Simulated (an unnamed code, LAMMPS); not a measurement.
# An extra electron or hole in amorphous 61SiO2-39B2O3 (mol %) (106 atoms), part 3 of 4

Aim: add and remove one electron in amorphous 61SiO2-39B2O3 (mol %) (106 atoms), with atoms held and relaxed, and read trapping energy and localisation.

unnamed code; Kohn-Sham DFT, PBE, PAW (set soft_2), plane waves.

The cell: 17 Si, 22 B and 67 O. The quench rate of 100 K/ps is many orders above laboratory rates. The network of bonds at the start is that of the classical potential that made the cell. Sampling is at Γ alone, for a cell whose shortest periodic width is 11 Å.

So far. Step 6 (An extra electron, atoms relaxed): The relaxation converged after 3 steps, 0.00956 eV below its start, with a largest force component of 0.029 eV/Å. Step 6 (An extra electron, atoms relaxed): An extra electron, atoms relaxed: the energy stands 6.18 eV above that of the reference. An odd electron should give 1 μB; this run ended with the carrier shared between both spins.

### Step 7. An extra electron, levels at the relaxed geometry

A single point at the new geometry gives levels and spin density.

input.yaml

```yaml
crystal:
  lattice:
    - [11.3595, 0.0, 0.0]
    - [0.0, 11.3595, 0.0]
    - [0.0, 0.0, 11.3595]
  atoms:
    - { symbol: Si, position: [0.9604, 0.13594, 0.0952] }
    - { symbol: Si, position: [0.84604, 0.63938, 0.12515] }
    - { symbol: Si, position: [0.18253, 0.41236, 0.36222] }
    - { symbol: Si, position: [0.96874, 0.87067, 0.20542] }
    - { symbol: Si, position: [0.19386, 0.54107, 0.89089] }
    - { symbol: Si, position: [0.79586, 0.28419, 0.41406] }
    [... 94 atom lines left out ...]
    - { symbol: O, position: [0.48929, 0.08468, 0.0914] }
    - { symbol: O, position: [0.64848, 0.83727, 0.28882] }
    - { symbol: O, position: [0.39141, 0.91621, 0.56066] }
    - { symbol: O, position: [0.84686, 0.19848, 0.15998] }
    - { symbol: O, position: [0.39577, 0.03995, 0.88842] }
    - { symbol: O, position: [0.72508, 0.99233, 0.7083] }
total_charge: -1
kpoints:
  mp_grid: { grid: [1, 1, 1] }
hamiltonian:
  xc: pbe
scf:
  occupations: { method: fermi_dirac, width: 0.01 }
  lower_state_search: "off"
output:
  forces: true
  stress: true
  populations: true
  dos:
    method: { smearing: { sigma: 0.1 } }
    de: 0.1
    projected: { site_lists: { B: [B], O: [O], Si: [Si] } }
  eigenvalues: true
  write_density: true
  write_potential: true
  volumetric_format: npy
magnetization:
  spin_polarized: true
  initial_magnetization: 1
```

Command:

```
$ dft run input.yaml --threads 4 --pin off --max-ram 8192MiB --backend cpu --events-out ev --progress --plain --runs-dir out
```

Numbers of over 12 decimals in the logs are rounded to 6 here.

What it wrote:

```text
[...]
Crystal: 106 atoms, lattice volume = 1465.810 Å³
Basis set: ecut = 420 eV, 28545 PW (Γ), exchange–correlation on 160×160×160 points (8 copies of the dense FFT grid, shifted against one another)
Bands: 375, of which v1, the nominal top of the filled ones, is band 269 counted from 1 (268 counted from 0)
Symmetry: 1 space group operations
[...]
k-points: 1
[...]
Starting moments: Σ|m| = 1 μB on 106 of 106 sites
[...]
SCF iter   1: F=—  HF=-52401.975286 eV  |F-HF|=—  |Δ(HF+E_count)|=         —  Δρ=5.67e-2 (↑5.60e-2 ↓5.67e-2)  dr2=1.68e2  dr2_m=4.57e-3  M=1.000 μB ∫|m|=1.002 μB  β_m=1.00  ethr=3.10e-3  ⟨swp⟩=7.0  Hψ=3094  notcnv=0  defer=154
[...]
SCF iter  17: F=-52352.017144 eV  HF=-52352.017144 eV  |F-HF|=6.84e-10  |Δ(HF+E_count)|=   1.40e-8  Δρ=3.21e-7 (↑3.21e-7 ↓2.65e-7)  dr2=3.62e-9  dr2_m=3.59e-10  M=0.000 μB ∫|m|=0.000 μB  ethr=1.69e-12  ⟨swp⟩=6.5  Hψ=4283  notcnv=0
[...]
SCF 1 converged in 17 iterations: F = -52352.017144 eV  dr2 = 3.62e-9
[...]
SCF converged after 17 iterations
Magnetization: 0.0000 μB (268.5000 up, 268.5000 down)
Absolute magnetization: 0.0001 μB (∫|ρ↑−ρ↓|, with the PAW one-centre terms)
[...]
Per-site moments (μB) at R_I (Å): [(-9.274450230523018e-8, 0.673694), (-3.234205510278795e-8, 0.669760), (-1.857290076518497e-8, 0.667486), (-1.539408223064559e-7, 0.669428), (2.619259990367468e-9, 0.666373), [...]
Free energy (F): -52352.017144 eV
[...]
Internal energy: -52352.003281 eV  (E = F + TS)
E sigma→0 (E₀):  -52352.010212 eV
Entropy (-TS):   -0.013863 eV (-0.131 meV/atom)
Fermi energy:    6.166851 eV
[...]
--- Forces (eV/Å), atoms counted from 1 ---
  atom   1  Si     0.00421462    -0.00254596     0.01361695
  atom   2  Si     0.00982943    -0.00579589     0.00764904
  atom   3  Si    -0.00681849     0.00618563     0.01536919
  atom   4  Si    -0.00857288     0.02518243     0.02794450
  atom   5  Si     0.01565549    -0.00883703     0.00551367
  atom   6  Si     0.00186611     0.00286586     0.01600479
  atom   7  Si     0.01248281     0.01390428    -0.00253652
  atom   8  Si    -0.00000666     0.00124422    -0.02168096
  atom   9  Si     0.00124031     0.01765256    -0.01009925
  atom  10  Si    -0.00584935    -0.00636924     0.00851265
  atom  11  Si    -0.01356095    -0.01562597     0.00634193
  atom  12  Si     0.01061525    -0.01032731    -0.01060864
  atom  13  Si     0.01005132     0.01340594    -0.00597788
  atom  14  Si    -0.01027445    -0.00237010    -0.01098773
[...]
atom 105  O     -0.01226655    -0.00263061     0.00129456
  atom 106  O      0.00294750     0.00475817    -0.00867121
  max |Σ_I F_I| component: 1.35e-5 eV/Å
--- Stress (GPa, compression-positive) ---
        0.634001       0.211832       0.554461
        0.211831       0.859332       0.010998
        0.554470       0.010998       0.071026
  P = ⅓ Tr σ = 0.5215 GPa (5.215 kbar)
--- Band table (eV) ---
[...]
--- Löwdin populations: 106 sites ---
  site symbol       q [e]    m [muB]
     0     Si      2.2134    -0.0000
     1     Si      2.2040    -0.0000
     2     Si      2.2109    -0.0000
[...]
105      O      6.3825     0.0000
  spilling = 0.012270 (of n_electrons = 537.000000)
```

The job ended after 35 s (4 threads of Intel Xeon 6975P-C (Granite Rapids), shared host; peak memory 3.1 GiB).

An extra electron, levels at the relaxed geometry: the energy stands 6.18 eV above that of the reference. An odd electron should give 1 μB; this run ended with the carrier shared between both spins.

The levels nearest the highest filled one (over half full), pooled over k-points and spins:

```
level less the highest filled one (eV)  occupation
                                 -5.61           1
                                 -5.61           1
                                     0         0.5
                                     0         0.5
                                 0.842           0
                                 0.842           0
                                 0.997           0
                                 0.997           0
```

### Step 8. Neutral at the geometry of the electron

The neutral cell at the new geometry gives the energy of that geometry without the charge.

input.yaml

```yaml
crystal:
  lattice:
    - [11.3595, 0.0, 0.0]
    - [0.0, 11.3595, 0.0]
    - [0.0, 0.0, 11.3595]
  atoms:
    [... the 106 atom lines of step 7 ...]
kpoints:
  mp_grid: { grid: [1, 1, 1] }
hamiltonian:
  xc: pbe
scf:
  occupations: { method: fixed }
output:
  forces: true
  stress: true
  populations: true
  dos:
    method: { smearing: { sigma: 0.1 } }
    de: 0.1
    projected: { site_lists: { B: [B], O: [O], Si: [Si] } }
  eigenvalues: true
```

What it wrote:

```text
[...]
Crystal: 106 atoms, lattice volume = 1465.810 Å³
Basis set: ecut = 420 eV, 28545 PW (Γ), exchange–correlation on 160×160×160 points (8 copies of the dense FFT grid, shifted against one another)
Bands: 374, of which v1, the nominal top of the filled ones, is band 268 counted from 1 (267 counted from 0)
Symmetry: 1 space group operations
[...]
k-points: 1
[...]
SCF iter   1: F=—  HF=-52358.175749 eV  |F-HF|=—  |Δ(HF+E_count)|=         —  Δρ=2.63e-3  dr2=1.07e-1  ethr=1.77e-3  ⟨swp⟩=5.0  Hψ=1436  notcnv=0  defer=104
[...]
SCF iter   7: F=—  HF=-52358.186899 eV  |F-HF|=—  |Δ(HF+E_count)|=   9.10e-7  Δρ=7.17e-6  dr2=5.12e-7  ethr=6.53e-10  ⟨swp⟩=2.0  Hψ=534  notcnv=0  defer=104
SCF iter   8: F=-52358.186899 eV  HF=-52358.186899 eV  |F-HF|=2.03e-8  |Δ(HF+E_count)|=   1.84e-7  Δρ=2.22e-6  dr2=5.71e-8  ethr=1.87e-11  ⟨swp⟩=19.0  Hψ=2415  notcnv=0
SCF 1 converged in 8 iterations: F = -52358.186899 eV  dr2 = 5.71e-8
[...]
SCF converged after 8 iterations
Free energy (F): -52358.186899 eV
[...]
Internal energy: -52358.186899 eV  (E = F + TS)
E sigma→0 (E₀):  -52358.186899 eV
Fermi energy:    0.591962 eV
[...]
Σ components = -52358.186899   (vs F -52358.186899, Δ=0.00e0)
--- Forces (eV/Å), atoms counted from 1 ---
  atom   1  Si    -0.06030263     0.06455687     0.01212671
  atom   2  Si    -0.07371735     0.00032307    -0.01276665
  atom   3  Si     0.01291918    -0.01357018     0.01653982
  atom   4  Si     0.01643178    -0.07348296    -0.00091458
[...]
atom 106  O     -0.03371592    -0.01634991     0.00111639
  max |Σ_I F_I| component: 5.26e-5 eV/Å
--- Stress (GPa, compression-positive) ---
        0.366426       0.210618       0.576297
        0.210617       0.544549       0.024039
        0.576306       0.024039      -0.270732
  P = ⅓ Tr σ = 0.2134 GPa (2.134 kbar)
--- Band table (eV) ---
[...]
--- Löwdin populations: 106 sites ---
  site symbol       q [e]
     0     Si      2.1896
     1     Si      2.1866
     2     Si      2.1939
[...]
105      O      6.3793
  spilling = 0.011896 (of n_electrons = 536.000000)
```

Wall time 11 s (4 threads); peak memory 2 GiB.

Neutral at the geometry of the electron: the energy stands 0.00855 eV above that of the reference.

### Step 9. An extra hole, atoms held

The electron count changes by one with the atoms held: a vertical process, on a uniform background, with spin and a narrow Fermi–Dirac smearing. Its energy against the neutral cell hangs on the program's zero of potential.

input.yaml: that of step 8 with these lines changed.

```diff
@@ -6,3 +6,4 @@
   atoms:
-    [... the 106 atom lines of step 7 ...]
+    [... the 106 atom lines of step 4 ...]
+total_charge: 1
 kpoints:
@@ -12,3 +13,4 @@
 scf:
-  occupations: { method: fixed }
+  occupations: { method: fermi_dirac, width: 0.01 }
+  lower_state_search: "off"
 output:
@@ -22 +24,7 @@
   eigenvalues: true
+  write_density: true
+  write_potential: true
+  volumetric_format: npy
+magnetization:
+  spin_polarized: true
+  initial_magnetization: 1
```

What it wrote:

```text
[...]
Crystal: 106 atoms, lattice volume = 1465.810 Å³
Basis set: ecut = 420 eV, 28545 PW (Γ), exchange–correlation on 160×160×160 points (8 copies of the dense FFT grid, shifted against one another)
Bands: 374, of which v1, the nominal top of the filled ones, is band 268 counted from 1 (267 counted from 0)
Symmetry: 1 space group operations
[...]
k-points: 1
[...]
Starting moments: Σ|m| = 1 μB on 106 of 106 sites
[...]
SCF iter   1: F=—  HF=-52415.230216 eV  |F-HF|=—  |Δ(HF+E_count)|=         —  Δρ=5.96e-2 (↑5.96e-2 ↓5.90e-2)  dr2=1.86e2  dr2_m=8.76e-2  M=1.000 μB ∫|m|=1.017 μB  β_m=1.00  ethr=3.10e-3  ⟨swp⟩=6.0  Hψ=3042  notcnv=0  defer=151
[...]
SCF iter   2: F=—  HF=-52369.525473 eV  |F-HF|=—  |Δ(HF+E_count)|=         —  Δρ=2.80e-2 (↑2.76e-2 ↓2.80e-2)  dr2=4.24e1  dr2_m=9.07e-2  M=0.830 μB ∫|m|=0.951 μB  β_m=0.30  ethr=3.10e-3  ⟨swp⟩=3.0  Hψ=1420  notcnv=0  defer=200
[...]
SCF iter  11: F=—  HF=-52358.683984 eV  |F-HF|=—  |Δ(HF+E_count)|=   9.33e-3  Δρ=1.93e-3 (↑5.09e-4 ↓1.93e-3)  dr2=1.35e-1  dr2_m=1.03e-2  M=0.974 μB ∫|m|=1.073 μB  β_m=0.30  ethr=4.27e-5  ⟨swp⟩=4.0  Hψ=574  notcnv=0  defer=200
[...]
SCF iter  13: F=—  HF=-52358.681753 eV  |F-HF|=—  |Δ(HF+E_count)|=   2.66e-2  Δρ=1.17e-3 (↑3.74e-4 ↓1.17e-3)  dr2=3.97e-2  dr2_m=4.38e-3  M=0.969 μB ∫|m|=1.066 μB  β_m=0.17  ethr=2.52e-5  ⟨swp⟩=5.0  Hψ=730  notcnv=0  defer=200
[...]
SCF iter  32: F=-52358.681555 eV  HF=-52358.681555 eV  |F-HF|=3.99e-9  |Δ(HF+E_count)|=   8.99e-9  Δρ=4.45e-7 (↑2.05e-7 ↓4.45e-7)  dr2=5.57e-9  dr2_m=8.06e-10  M=0.989 μB ∫|m|=1.096 μB  β_m=0.28  ethr=6.80e-12  ⟨swp⟩=7.0  Hψ=3960  notcnv=0
SCF iter  33: F=-52358.681555 eV  HF=-52358.681555 eV  |F-HF|=1.74e-9  |Δ(HF+E_count)|=  2.76e-10  Δρ=2.43e-7 (↑9.48e-8 ↓2.43e-7)  dr2=1.99e-9  dr2_m=1.54e-10  M=0.989 μB ∫|m|=1.096 μB  ethr=1.04e-12  ⟨swp⟩=4.5  Hψ=3303  notcnv=0
SCF 1 converged in 33 iterations: F = -52358.681555 eV  dr2 = 1.99e-9
[...]
SCF converged after 33 iterations
Magnetization: 0.9893 μB (267.9946 up, 267.0054 down)
Absolute magnetization: 1.0963 μB (∫|ρ↑−ρ↓|, with the PAW one-centre terms)
[...]
Per-site moments (μB) at R_I (Å): [(-7.273109881344898e-5, 0.673018), (-0.000334907, 0.669752), (-0.000452716, 0.666852), (-0.00011929, 0.668403), (-0.0002159, [...]
Free energy (F): -52358.681555 eV
[...]
Internal energy: -52358.663856 eV  (E = F + TS)
E sigma→0 (E₀):  -52358.672705 eV
Entropy (-TS):   -0.017700 eV (-0.167 meV/atom)
Fermi energy:    0.431700 eV
[...]
Σ components = -52358.681555   (vs F -52358.681555, Δ=0.00e0)
--- Forces (eV/Å), atoms counted from 1 ---
  atom   1  Si    -0.15249061    -0.17748517    -0.13478413
  atom   2  Si     0.00758203     0.19795716    -0.11681577
  atom   3  Si     0.00020547     0.22779788     0.22086037
  atom   4  Si     0.08767003     0.08226011    -0.04322157
[...]
atom 106  O      0.01957548    -0.00177787    -0.00013960
  max |Σ_I F_I| component: 1.48e-5 eV/Å
--- Stress (GPa, compression-positive) ---
        0.851436       0.240289       0.595900
        0.240288       1.009003       0.051101
        0.595909       0.051100       0.243640
  P = ⅓ Tr σ = 0.7014 GPa (7.014 kbar)
--- Band table (eV) ---
[...]
--- Löwdin populations: 106 sites ---
  site symbol       q [e]    m [muB]
     0     Si      2.1812    -0.0010
     1     Si      2.1776    -0.0024
     2     Si      2.1856    -0.0030
[...]
105      O      6.3686     0.0167
  spilling = 0.011887 (of n_electrons = 535.000000)
```

It took 45 s on 4 threads; peak memory 3.1 GiB; 2.8 min of CPU time.

An extra hole, atoms held: the energy stands 0.486 eV below that of the reference, with a moment of 0.99 μB.

The levels nearest the highest filled one (over half full), pooled over k-points and spins:

```
level less the highest filled one (eV)  occupation
                               -0.0456       0.997
                               -0.0168       0.946
                                -0.011       0.908
                                     0       0.766
                                0.0165       0.386
                                  5.80           0
                                  5.81           0
                                  6.60           0
```

Spin density in the bc plane at fractional x = 0.382, with atoms of Si and B and O within 0.2 Å of it.

Values in units of 1e-2 e/Å³, 13 rows by 16 columns, each cell a mean:
```
 0.1  0.2  0.0  0.0  0.0  0.0  0.0  0.0  0.0  0.0  0.0  0.3  0.2  0.0  0.0  0.0
 1.1  0.3  0.0  0.0  0.2  0.0  0.0  0.0  0.0  0.0  0.0  0.9  1.8  0.4  0.0  0.1
 0.1  0.0  0.0  0.1  0.8  0.0  0.0  0.0  0.0  0.0  0.0  0.0  0.1  0.0  0.0  0.0
 0.1  0.1  0.0  0.0  0.1  0.0  0.0  0.0  0.0  0.0  0.0  0.0  0.0  0.0  0.0  0.0
 0.1  0.1  0.1  0.0  0.0  0.4  0.7  0.0  0.0  0.0  0.0  0.1  0.0  0.0  0.1  0.1
 0.0  0.0  0.0  0.0  0.0  0.2  0.3  0.0  0.0  0.0  0.0  0.0  0.0  0.0  1.5  0.7
 0.0  0.3  0.2  0.0  0.0  0.0  0.0  0.0  0.1  0.1  0.0  0.0  0.0  0.1  0.7  0.2
 0.0  0.1  0.1  0.0  0.0  0.0  0.1  0.0  0.1  0.1  0.0  0.0  0.0  0.0  0.0  0.0
 0.0  0.0  0.2  0.6  0.0  0.0  0.0  0.0  0.0  0.0  0.0  0.0  0.0  0.0  0.0  0.0
 0.0  0.0  0.3  0.8  0.1  0.0  0.0  0.0  0.0  0.0  0.0  0.0  0.0  0.0  0.0  0.0
 0.0  0.0  0.0  0.0  0.0  0.0  0.3  3.0  0.9  0.0  0.2  0.1  0.0  0.0  0.0  0.0
 0.0  0.0  0.0  0.0  0.0  0.0  0.4  3.4  0.3 -0.1  0.0  0.0  0.0  0.0  0.0  0.0
 0.0  0.0  0.0  0.0  0.0  0.0  0.0  0.0  0.0  0.0  0.0  0.0  0.0  0.0  0.0  0.0
```
Columns run along b (11.4 Å), rows up along c (11.4 Å). Atoms in or near the plane, at fractional coordinates: Si at (0.40, 0.76), B at (0.04, 0.57), B at (0.44, 0.51), B at (0.72, 0.25), B at (0.82, 0.63), O at (0.11, 0.48), O at (0.26, 0.81), O at (0.39, 0.62), O at (0.76, 0.88), O at (0.92, 0.56), O at (0.04, 0.89).

### Step 10. An extra hole, atoms relaxed

The atoms now respond to the charge; the energy gained comes from screening by the atoms, from trapping if the charge localises, and from any strain left in the reference.

Input and log are left out; they have the form of those shown for this kind of step.

Wall time 2.1 min (4 threads of Intel Xeon 6975P-C (Granite Rapids), shared host); peak memory 3.1 GiB.

The relaxation converged after 5 steps, 0.0314 eV below its start, with a largest force component of 0.040 eV/Å.

An extra hole, atoms relaxed: the energy stands 0.518 eV below that of the reference, with a moment of 0.99 μB.

### Step 11. An extra hole, levels at the relaxed geometry

A single point at the new geometry gives levels and spin density.

Input and log are left out; they have the form of those shown for this kind of step.

Run time: 58 s. Hardware: 4 threads of Intel Xeon 6975P-C (Granite Rapids), shared host; peak memory 3.1 GiB.

An extra hole, levels at the relaxed geometry: the energy stands 0.517 eV below that of the reference, with a moment of 0.99 μB.

The levels nearest the highest filled one (over half full), pooled over k-points and spins:

```
level less the highest filled one (eV)  occupation
                               -0.0469       0.997
                               -0.0271       0.982
                                -0.017       0.951
                                     0        0.78
                                0.0216       0.291
                                  5.77           0
                                  5.77           0
                                  6.58           0
```

[end of part 3 of 4]

[Logs are printed without paths, hosts, clocks, repeated set-up lines and the standing remarks that a program may print on its own settings, such as how far it seeks lower states.]

[Hosts, paths, dates, database ids (printed as entryN), source tags and the programs' standing remarks are cut or masked in the printed files.]
